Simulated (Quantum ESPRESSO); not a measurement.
## Core-hole calculation of the Sb K edge in Sb (Antimony, Pm-3m)

What does one-electron theory with a core hole give for the Sb K edge of Sb (Antimony, Pm-3m)?

Program: Quantum ESPRESSO 7.5. Level of theory: X-ray absorption near-edge structure, plane-wave PAW PBEsol, one-electron final states by a Lanczos continued fraction. Results are calculated unless marked as measured.

This is not the structure that Sb takes at ambient pressure and room temperature (space group No. 166); it is a model or a phase of other conditions.

**1. Starting point**

It takes space group Pm-3m (No. 221, cubic). The conventional cell has a = 3.160 Å, b = 3.160 Å, c = 3.160 Å, α = 90.00°, β = 90.00°, γ = 90.00°. Nearest to Sb lie 6 Sb at 3.16 Å.

Structure file:

```cif
data_structure
_symmetry_space_group_name_H-M 'P 1'
_symmetry_Int_Tables_number 1
_cell_length_a 3.1600
_cell_length_b 3.1600
_cell_length_c 3.1600
_cell_angle_alpha 90.000
_cell_angle_beta 90.000
_cell_angle_gamma 90.000
_cell_volume 31.55
loop_
_atom_site_label
_atom_site_type_symbol
_atom_site_fract_x
_atom_site_fract_y
_atom_site_fract_z
_atom_site_occupancy
Sb1 Sb 0.00000 0.00000 0.00000 1
```

**2. The field without a hole**

A plain self-consistent run shows whether there is a gap, which decides the set-up of the core-hole run.

scf.in

```
&control
   calculation='scf', prefix='x', pseudo_dir='../pp', outdir='tmp', tprnfor=.true.
/
&system
   ibrav=0, nat=1, ntyp=1, nbnd=7
   ecutwfc=40, ecutrho=220
   occupations='smearing', smearing='mv', degauss=0.015
/
&electrons
   conv_thr=1.0e-08, electron_maxstep=120
   mixing_beta=0.5
/
ATOMIC_SPECIES
Sb3 1.0 Sb.pbesol-n-kjpaw.UPF
CELL_PARAMETERS angstrom
  3.16000000 0.00000000 0.00000000
  0.00000000 3.16000000 0.00000000
  0.00000000 0.00000000 3.16000000
ATOMIC_POSITIONS crystal
Sb3  0.00000000 0.00000000 0.00000000
K_POINTS automatic
8 8 8 0 0 0
```

Sb.pbesol-n-kjpaw.ld1.in

```
&input
   title='Sb', zed=51., rel=1, iswitch=3, dft='PBESOL',
   config='[Kr] 5s2 5p3 4d10 5d-1'
/
&inputp
   file_pseudopw='Sb.pbesol-n-kjpaw.UPF', author='',
   lpaw=.true.,
   pseudotype=3,
   lloc=-1,
   rcloc=2.1,
   which_augfun='PSQ',
   rmatch_augfun_nc=.true.,
   nlcc=.true.,
   new_core_ps=.true.,
   rcore=2.0,
   tm=.true.,
   lgipaw_reconstruction=.true., use_paw_as_gipaw=.true.
/
6
5S  1  0  2.00  0.00  1.70  2.10  0.0
5S  1  0  0.00  6.30  1.70  2.10  0.0
5P  2  1  3.00  0.00  1.70  2.50  0.0
5P  2  1  0.00  6.30  1.70  2.50  0.0
5D  3  2  0.00  0.50  1.70  2.60  0.0
5D  3  2  0.00  4.30  1.70  2.60  0.0
```

On the command line:

```sh
$ OMP_NUM_THREADS=1 mpirun --oversubscribe --bind-to none -np 4 pw.x -nk 4 -in scf.in > scf.out
```

Output:

```text
     [... banner and references ...]
using ibrav=0 with symmetry is DISCOURAGED, use correct ibrav instead

     G-vector sticks info
     --------------------

     Using Slab Decomposition

     bravais-lattice index     =            0
     lattice parameter (alat)  =       5.9715  a.u.
     unit-cell volume          =     212.9403 (a.u.)^3
     number of atoms/cell      =            1
     number of atomic types    =            1
     number of electrons       =         5.00
     number of Kohn-Sham states=            7
     kinetic-energy cutoff     =      40.0000  Ry
     charge density cutoff     =     220.0000  Ry
     scf convergence threshold =      1.0E-08
     mixing beta               =       0.5000
     number of iterations used =            8  plain     mixing
     Exchange-correlation= SLA  PW   PSX  PSC
                           (   1   4  10   8   0   0   0)

     celldm(1)=   5.971535  celldm(2)=   0.000000  celldm(3)=   0.000000
     celldm(4)=   0.000000  celldm(5)=   0.000000  celldm(6)=   0.000000

     crystal axes: (cart. coord. in units of alat)
               a(1) = (   1.000000   0.000000   0.000000 )
               a(2) = (   0.000000   1.000000   0.000000 )
               a(3) = (   0.000000   0.000000   1.000000 )

     reciprocal axes: (cart. coord. in units 2 pi/alat)
               b(1) = (  1.000000  0.000000  0.000000 )
               b(2) = (  0.000000  1.000000  0.000000 )
               b(3) = (  0.000000  0.000000  1.000000 )

     PseudoPot. #1 for Sb:     Pseudo is Projector augmented-wave + core cor, Zval =  5.0

     atomic species   valence    mass     pseudopotential
     Sb3               5.00     1.00000     Sb( 1.00)

     48 Sym. Ops., with inversion, found

   Cartesian axes

     site n.     atom                  positions (alat units)
         1        Sb3    tau(   1) = (   0.0000000   0.0000000   0.0000000  )

     number of k points=    35  Marzari-Vanderbilt smearing, width (Ry)=  0.0150
                       cart. coord. in units 2pi/alat
        k(    1) = (   0.0000000   0.0000000   0.0000000), wk =   0.0039062
        k(    2) = (   0.0000000   0.0000000   0.1250000), wk =   0.0234375
        k(    3) = (   0.0000000   0.0000000   0.2500000), wk =   0.0234375
        k(    4) = (   0.0000000   0.0000000   0.3750000), wk =   0.0234375
        k(    5) = (   0.0000000   0.0000000  -0.5000000), wk =   0.0117188
[...]
k(   33) = (   0.3750000   0.3750000  -0.5000000), wk =   0.0468750
        k(   34) = (   0.3750000  -0.5000000  -0.5000000), wk =   0.0234375
        k(   35) = (  -0.5000000  -0.5000000  -0.5000000), wk =   0.0039062

     Dense  grid:    11753 G-vectors     FFT dimensions: (  30,  30,  30)

     Smooth grid:     7153 G-vectors     FFT dimensions: (  25,  25,  25)

     Initial potential from superposition of free atoms

     starting charge       4.9994, renormalised to       5.0000
     Starting wfcs are    4 randomized atomic wfcs +    3 random wfcs
     Checking if some PAW data can be deallocated...

     per-process dynamical memory:    14.9 Mb

     Self-consistent Calculation

     iteration #  1     ecut=    40.00 Ry     beta= 0.50
     Davidson diagonalization with overlap
     ethr =  1.00E-02,  avg # of iterations =  6.7

     Threshold (ethr) on eigenvalues was too large:
     Diagonalizing with lowered threshold

     Davidson diagonalization with overlap
     ethr =  4.24E-05,  avg # of iterations =  5.1

     total energy              =    -341.97716952 Ry
     estimated scf accuracy    <       0.00207565 Ry

     iteration #  2     ecut=    40.00 Ry     beta= 0.50
     Davidson diagonalization with overlap
     ethr =  4.15E-05,  avg # of iterations =  1.1

     total energy              =    -341.97715894 Ry
     estimated scf accuracy    <       0.00047879 Ry

     iteration #  3     ecut=    40.00 Ry     beta= 0.50
     Davidson diagonalization with overlap
     ethr =  9.58E-06,  avg # of iterations =  1.6

     total energy              =    -341.97717607 Ry
     estimated scf accuracy    <       0.00000498 Ry

     iteration #  4     ecut=    40.00 Ry     beta= 0.50
     Davidson diagonalization with overlap
     ethr =  9.96E-08,  avg # of iterations =  4.0

     total energy              =    -341.97717988 Ry
     estimated scf accuracy    <       0.00000005 Ry

     iteration #  5     ecut=    40.00 Ry     beta= 0.50
     Davidson diagonalization with overlap
     ethr =  1.01E-09,  avg # of iterations =  2.7

     total energy              =    -341.97717992 Ry
     estimated scf accuracy    <       0.00000001 Ry

     iteration #  6     ecut=    40.00 Ry     beta= 0.50
     Davidson diagonalization with overlap
     ethr =  2.75E-10,  avg # of iterations =  2.3

     End of self-consistent calculation

          k = 0.0000 0.0000 0.0000 (   925 PWs)   bands (ev):

    -6.1631   8.9645   8.9645   8.9645  12.8806  12.8806  13.6147

          k = 0.0000 0.0000 0.1250 (   908 PWs)   bands (ev):

    -5.9511   6.8572   9.1666   9.1666  13.0730  13.5423  15.6568

          k = 0.0000 0.0000 0.2500 (   908 PWs)   bands (ev):

    -5.3415   3.9654   9.7202   9.7202  13.6388  14.1763  19.3351

          k = 0.0000 0.0000 0.3750 (   888 PWs)   bands (ev):

    -4.4778   1.6362  10.4178  10.4178  14.5034  15.1978  18.4476

          k = 0.0000 0.0000-0.5000 (   884 PWs)   bands (ev):

    -3.9468   0.6063  10.7792  10.7792  15.1405  16.3576  17.0466

          k = 0.0000 0.1250 0.1250 (   917 PWs)   bands (ev):

[...]
k = 0.0000 0.1250-0.5000 (   898 PWs)   bands (ev):

[...]
k = 0.0000 0.2500-0.5000 (   900 PWs)   bands (ev):

[...]
k = 0.0000 0.3750-0.5000 (   900 PWs)   bands (ev):

[...]
k = 0.0000-0.5000-0.5000 (   888 PWs)   bands (ev):

[...]
k = 0.1250 0.1250-0.5000 (   910 PWs)   bands (ev):

[...]
k = 0.1250 0.2500-0.5000 (   918 PWs)   bands (ev):

[...]
k = 0.1250 0.3750-0.5000 (   910 PWs)   bands (ev):

[...]
k = 0.1250-0.5000-0.5000 (   908 PWs)   bands (ev):

[...]
k = 0.2500 0.2500 0.3750 (   912 PWs)   bands (ev):

[...]
k = 0.2500 0.2500-0.5000 (   920 PWs)   bands (ev):

[...]
k = 0.2500 0.3750 0.3750 (   926 PWs)   bands (ev):

[...]
k = 0.2500 0.3750-0.5000 (   922 PWs)   bands (ev):

[...]
k = 0.2500-0.5000-0.5000 (   920 PWs)   bands (ev):

[...]
k = 0.3750 0.3750 0.3750 (   913 PWs)   bands (ev):

[...]
k = 0.3750 0.3750-0.5000 (   922 PWs)   bands (ev):

    -0.3954   3.5862   4.8726   5.3914  10.4780  11.1811  12.3979

          k = 0.3750-0.5000-0.5000 (   920 PWs)   bands (ev):

     0.2406   3.9688   3.9688   5.5393   9.9604  11.5635  11.5635

          k =-0.5000-0.5000-0.5000 (   912 PWs)   bands (ev):

     0.9348   4.3342   4.3342   4.3342  10.7529  10.7529  10.7529

     the Fermi energy is     5.7698 ev

!    total energy              =    -341.97717992 Ry
     total all-electron energy =    -12957.588612 Ry
     estimated scf accuracy    <          9.1E-11 Ry
     smearing contrib. (-TS)   =      -0.00012810 Ry
     internal energy E=F+TS    =    -341.97705182 Ry

     The total energy is F=E-TS. E is the sum of the following terms:
     one-electron contribution =       4.27655399 Ry
     hartree contribution      =       0.42100048 Ry
     xc contribution           =     -12.11336562 Ry
     ewald contribution        =     -11.87842697 Ry
     one-center paw contrib.   =    -322.68281370 Ry

     convergence has been achieved in   6 iterations

     Forces acting on atoms (cartesian axes, Ry/au):

     atom    1 type  1   force =     0.00000000    0.00000000    0.00000000

     Total force =     0.000000     Total SCF correction =     0.000000

     XML data file, charge density, pseudopotentials, collected wavefunctions

=------------------------------------------------------------------------------=
   JOB DONE.
=------------------------------------------------------------------------------=
```

Run time: 2.1 s. Hardware: 4 MPI ranks of Intel Xeon Platinum 8375C at 2.90GHz (Ice Lake), shared host; peak memory 0.06 GiB.

Absorbing atoms carry a label of their own (element plus a letter or digit), as the spectrum program needs them as separate species.

The mesh shows no gap, so the system is treated as a metal and the core electron is put at the Fermi level (neutral cell).

**3. Spectrum without a core hole, Sb atom 1**

Without a hole the spectrum is the empty density of states of the right symmetry on the absorber, weighted by matrix elements. It needs only the small cell and serves as the baseline.

The absorber has 6 Sb at 3.16 Å (octahedral, site symmetry m-3m).

xspectra.in

```
&input_xspectra
   calculation='xanes_dipole', edge='K'
   prefix='x', outdir='tmp', xiabs=1, xe0=5.7698
   xonly_plot=.false., x_save_file='xanes.sav'
   xniter=3000, xcheck_conv=20, xerror=0.005
   xcoordcrys=.false., xepsilon(1)=1, xepsilon(2)=0, xepsilon(3)=0
/
&plot
   xnepoint=501, xemin=-10, xemax=70, terminator=.true., cut_occ_states=.true.
   xgamma=0.4
/
&pseudos
   filecore='../Sb.wfc'
/
&cut_occ
   cut_desmooth=0.1, cut_stepl=0.05, cut_stepu=0.05, cut_ierror=1e-5
/
7 7 7 0 0 0
```

On the command line:

```sh
$ OMP_NUM_THREADS=1 mpirun --oversubscribe --bind-to none -np 4 xspectra.x -nk 4 -in xspectra.in > xspectra.out
```

Output:

```text
     [... banner and references ...]
Reading input_file

     calculation: xanes_dipole

     xepsilon  [cartesian coordinates]:   1.000000   0.000000   0.000000

     xonly_plot: FALSE
        => complete calculation: Lanczos + spectrum plot

     filecore (core-wavefunction file): ../Sb.wfc

     main plot parameters:
        cut_occ_states: TRUE
        gamma_mode:  constant
        -> using xgamma [eV]:  0.40
        xemin [eV]: -10.00
        xemax [eV]:  70.00
        xnepoint:  501
        xe0 [eV]:   5.769800 (energy zero read in input file)

[...]
x_save_file name:
     ->  xanes.sav
     x_save_file version:  2

     ... End STEP 1 ...

     ... Begin STEP 2 ...

     The spectrum is calculated using the following parameters:
        xe0 [eV]:    5.7698
        the occupied states are elimintate from the spectrum
        xemin [eV]: -10.00
        xemax [eV]:  70.00
        xnepoint:  501
        constant broadening parameter [eV]:    0.400
        Core level energy [eV]: -0.3049E+05
         (from electron binding energy of neutral atoms in X-ray data booklet)

     Cross-section successfully written in xanes.dat

     ... End STEP 2 ...

                                END JOB XSpectra
```

Run time: 7.3 s. Hardware: 4 MPI ranks; peak memory 0.07 GiB; 29 s of CPU time.

The core hole lives too briefly for so narrow a line (tabulated full width 9.2 eV). The run keeps xgamma small, and the tables are broadened afterwards: Lorentzian half width 4.58 eV (not a setting of the program: the run's 0.4 eV curve was folded afterwards with a further Lorentzian).

The Sb K spectrum, Sb atom 1, no core hole (energy from the energy zero of the input (xe0, at the border of filled and empty states); intensity scaled to a mean of 1 over the first 20 eV; folded afterwards to Lorentzian half width 4.58 eV; the points at xe0, where the cut of filled states can leave a spike, are interpolated):

| E (eV) | intensity |
| --- | --- |
| -2.0 | 0.58 |
| -1.5 | 0.63 |
| -1.0 | 0.69 |
| -0.5 | 0.76 |
| 0.0 | 0.82 |
| 0.5 | 0.89 |
| 1.0 | 0.95 |
| 1.5 | 1.01 |
| 2.0 | 1.06 |
| 2.5 | 1.11 |
| 3.0 | 1.14 |
| 3.5 | 1.16 |
| 4.0 | 1.17 |
| 4.5 | 1.17 |
| 5.0 | 1.16 |
| 5.5 | 1.14 |
| 6.0 | 1.12 |
| 6.5 | 1.09 |
| 7.0 | 1.06 |
| 7.5 | 1.04 |
| 8.0 | 1.01 |
| 8.5 | 0.99 |
| 9.0 | 0.98 |
| 9.5 | 0.96 |
| 10.0 | 0.95 |
| 10.5 | 0.94 |
| 11.0 | 0.94 |
| 11.5 | 0.93 |
| 12.0 | 0.93 |
| 12.5 | 0.93 |
| 13.0 | 0.92 |
| 13.5 | 0.92 |
| 14.0 | 0.93 |
| 14.5 | 0.93 |
| 15.0 | 0.93 |
| 15.5 | 0.93 |
| 16.0 | 0.94 |
| 16.5 | 0.95 |
| 17.0 | 0.95 |
| 17.5 | 0.96 |
| 18.0 | 0.96 |
| 18.5 | 0.97 |
| 19.0 | 0.98 |
| 19.5 | 0.98 |
| 20.0 | 0.99 |
| 20.5 | 1.00 |
| 21.0 | 1.00 |
| 21.5 | 1.01 |
| 22.0 | 1.01 |
| 22.5 | 1.01 |
| 23.0 | 1.01 |
| 23.5 | 1.01 |
| 24.0 | 1.01 |
| 24.5 | 1.00 |
| 25.0 | 0.99 |
| 25.5 | 0.98 |
| 26.0 | 0.97 |
| 26.5 | 0.96 |
| 27.0 | 0.95 |
| 27.5 | 0.94 |
| 28.0 | 0.94 |
| 28.5 | 0.93 |
| 29.0 | 0.92 |
| 29.5 | 0.92 |
| 30.0 | 0.91 |
| 30.5 | 0.90 |
| 31.0 | 0.90 |
| 31.5 | 0.89 |
| 32.0 | 0.89 |

Main maxima below 30 eV (height): 4.2 eV (1.17) and 22.6 eV (1.01). A K edge sees empty p states on the absorber.

**4. Supercell without a hole, the energy reference**

The photon energy needs a difference of total energies, so the cell and mesh of the coming hole run are first run without a hole.

scf.in

```
&control
   calculation='scf', prefix='x', pseudo_dir='../pp', outdir='tmp', tprnfor=.true.
/
&system
   ibrav=0, nat=4, ntyp=1, nbnd=14
   ecutwfc=40, ecutrho=220
   occupations='smearing', smearing='mv', degauss=0.015
/
&electrons
   conv_thr=4.0e-08, electron_maxstep=120
   mixing_beta=0.5
/
ATOMIC_SPECIES
Sb 1.0 Sb.pbesol-n-kjpaw.UPF
CELL_PARAMETERS angstrom
  3.16000000 3.16000000 3.16000000
  -3.16000000 3.16000000 -3.16000000
  -3.16000000 -3.16000000 3.16000000
ATOMIC_POSITIONS crystal
Sb   0.00000000 0.00000000 0.00000000
Sb   0.00000000 0.50000000 0.50000000
Sb   0.50000000 0.00000000 0.50000000
Sb   0.50000000 0.50000000 0.00000000
K_POINTS automatic
6 6 6 0 0 0
```

On the command line:

```sh
$ OMP_NUM_THREADS=1 mpirun --oversubscribe --bind-to none -np 4 pw.x -nk 4 -in scf.in > scf.out
```

Output:

```text
     [... banner and references ...]
[banner, memory and clock lines left out]
Found identity + (  0.0000 -0.5000 -0.5000) symmetry
     This is a supercell, fractional translations are disabled
     using ibrav=0 with symmetry is DISCOURAGED, use correct ibrav instead

     G-vector sticks info

     bravais-lattice index     =            0
     lattice parameter (alat)  =      10.3430  a.u.
     unit-cell volume          =     851.7612 (a.u.)^3
[...]
convergence has been achieved in   6 iterations

     Forces acting on atoms (cartesian axes, Ry/au):

     atom    1 type  1   force =    -0.00000000    0.00000000    0.00000000
     atom    2 type  1   force =    -0.00000000   -0.00000000    0.00000000
     atom    3 type  1   force =    -0.00000000   -0.00000000    0.00000000
     atom    4 type  1   force =     0.00000000    0.00000000   -0.00000000

     Total force =     0.000000     Total SCF correction =     0.000000

     XML data file, charge density, pseudopotentials, collected wavefunctions
[key lines of the parts left out:]
!    total energy              =   -1367.90924180 Ry
the Fermi energy is     5.9300 ev
```

Elapsed: 6.1 s, on 4 MPI ranks; peak memory 0.11 GiB; 24 s of CPU time.

Reference energy: -705187.904 eV with the cores included.

**5. The atom with a core hole**

The final state has one core electron fewer, so a PAW data set is made for an atom with that hole.

Sb.pbesol-n-kjpaw-1sch.ld1.in

```
&input
   title='Sb', zed=51., rel=1, iswitch=3, dft='PBESOL',
   config='1s1 2s2 2p6 3s2 3p6 3d10 4s2 4p6 5s2 5p4 4d10 5d-1'
/
&inputp
   file_pseudopw='Sb.pbesol-n-kjpaw-1sch.UPF', author='',
   lpaw=.true.,
   pseudotype=3,
   lloc=-1,
   rcloc=2.1,
   which_augfun='PSQ',
   rmatch_augfun_nc=.true.,
   nlcc=.true.,
   new_core_ps=.true.,
   rcore=2.0,
   tm=.true.,
   zval=6,
   lgipaw_reconstruction=.true., use_paw_as_gipaw=.true.
/
6
5S  1  0  2.00  0.00  1.70  2.10  0.0
5S  1  0  0.00  6.30  1.70  2.10  0.0
5P  2  1  4.00  0.00  1.70  2.50  0.0
5P  2  1  0.00  6.30  1.70  2.50  0.0
5D  3  2  0.00  0.50  1.70  2.60  0.0
5D  3  2  0.00  4.30  1.70  2.60  0.0
```

On the command line:

```sh
$ ld1.x < Sb.pbesol-n-kjpaw-1sch.ld1.in > Sb.pbesol-n-kjpaw-1sch.ld1.out
```

Output:

```text
     [... banner and references ...]
PAW data will be used for GIPAW calculation
     --------------------------- All-electron run ----------------------------

     Sb
     scalar relativistic calculation

     atomic number is 51.00
     dft =PBESOL   lsd =0 sic =0 latt =0  beta=0.20 tr2=1.0E-14
     Exchange-correlation= PBESOL
                           (   1   4  10   8   0   0   0)
     mesh =1243 r(mesh) =  98.80758 a.u. xmin = -7.00 dx = 0.01250
     1 Ry =  13.60569312 eV, c = 137.03599908

     n l     nl                  e(Ry)          e(Ha)          e(eV)
     1 0     1S 1( 1.00)     -2275.9152     -1137.9576    -30965.4040
     2 0     2S 1( 2.00)      -351.9192      -175.9596     -4788.1047
     2 1     2P 1( 6.00)      -319.3269      -159.6635     -4344.6642
[...]
3 2     3D 1(10.00)       -41.2583       -20.6291      -561.3475
[...]
4 2     4D 1(10.00)        -3.0775        -1.5388       -41.8716

     final scf error:  8.4E-15 reached in  29 iterations

     Etot =  -10707.648021 Ry,   -5353.824010 Ha, -145684.973036 eV

     Ekin =   11116.235125 Ry,    5558.117563 Ha,  151244.083797 eV
     Encl =  -26414.062657 Ry,  -13207.031329 Ha, -359381.630646 eV
     Eh   =    4891.973868 Ry,    2445.986934 Ha,   66558.695214 eV
     Exc  =    -301.794357 Ry,    -150.897178 Ha,   -4106.121401 eV

     normalization and overlap integrals

     s(1S/1S) =  1.000000  <r> =   0.0282  <r2> =    0.0011  r(max) =   0.0182
     s(1S/2S) = -0.014076
     s(1S/3S) = -0.005929
     s(1S/4S) = -0.002691
[...]
s(2S/2S) =  1.000000  <r> =   0.1209  <r2> =    0.0172  r(max) =   0.1021
[...]
s(2P/2P) =  1.000000  <r> =   0.1050  <r2> =    0.0135  r(max) =   0.0815
[...]
Ekin =   11116.235125 Ry,    5558.117563 Ha,  151244.083797 eV
     Encl =  -26414.062657 Ry,  -13207.031329 Ha, -359381.630646 eV
     Eh   =    4891.973868 Ry,    2445.986934 Ha,   66558.695214 eV
     Exc  =    -301.794357 Ry,    -150.897178 Ha,   -4106.121401 eV

     normalization and overlap integrals

[...]
s(3S/5S) = -0.000369
[...]
s(3P/5P) = -0.000257
     s(3D/3D) =  1.000000  <r> =   0.2967  <r2> =    0.1042  r(max) =   0.2389
     s(3D/4D) = -0.000623
     s(4S/4S) =  1.000000  <r> =   0.7695  <r2> =    0.6695  r(max) =   0.7087
     s(4S/5S) = -0.000233
     s(4P/4P) =  1.000000  <r> =   0.8221  <r2> =    0.7709  r(max) =   0.7358
     s(4P/5P) = -0.000162
     s(5S/5S) =  1.000000  <r> =   2.0983  <r2> =    5.0030  r(max) =   1.8097
     s(5P/5P) =  1.000000  <r> =   2.6626  <r2> =    8.2206  r(max) =   2.1558
     s(4D/4D) =  1.000000  <r> =   0.9710  <r2> =    1.1090  r(max) =   0.8132

     ------------------------ End of All-electron run ------------------------

     ---------------------- Testing the pseudopotential ----------------------

     Sb
     scalar relativistic calculation

     atomic number is 51.00   valence charge is  6.00
     dft = SLA  PW   PSX  PSC   lsd =0 sic =0 latt =0  beta=0.20 tr2=1.0E-14
     mesh =1243 r(mesh) =  98.80758 xmin = -7.00 dx = 0.01250

     n l     nl             e AE (Ry)        e PS (Ry)    De AE-PS (Ry)
     1 0     5S   1( 2.00)       -1.09656       -1.09656        0.00000
     2 1     5P   1( 4.00)       -0.44011       -0.44011        0.00000

     eps = 6.7E-15  iter =  4

     Etot =  -10707.648021 Ry,   -5353.824010 Ha, -145684.973036 eV
     Etotps =  -313.093819 Ry,    -156.546909 Ha,   -4259.858415 eV

     Ekin =      33.578573 Ry,      16.789286 Ha,     456.859759 eV
     Encl =     -58.059754 Ry,     -29.029877 Ha,    -789.943200 eV
     Ehrt =      13.181717 Ry,       6.590858 Ha,     179.346391 eV
     Ecxc =    -301.794354 Ry,    -150.897177 Ha,   -4106.121366 eV
     (Ecc =      -6.665004 Ry,      -3.332502 Ha,     -90.681994 eV)

     ---------------------- End of pseudopotential test ----------------------
```

Elapsed: 0.93 s, on 1 MPI rank; peak memory 0.13 GiB.

Removing the core electron and adding it to the valence shell costs the free atom 30607.5 eV.

[end of part 1 of 3]

[Banner, clock and machine lines of the logs are left out without a mark of their own.]

[Logs are printed without paths, hosts, clocks, repeated set-up lines and the standing remarks that a program may print on its own settings, such as how far it seeks lower states.]

[Hosts, paths, dates, database ids (printed as entryN), source tags and the programs' standing remarks are cut or masked in the printed files.]

[Lists of maxima count a maximum above −3 eV only where it reaches 4 % of the highest in the window and stands out from its surroundings by 2 % of it (1.5 % where it reaches 55 %); shoulders and weaker maxima are passed over, and of the rest the first, up to two pre-edge ones and the few strongest are named.]
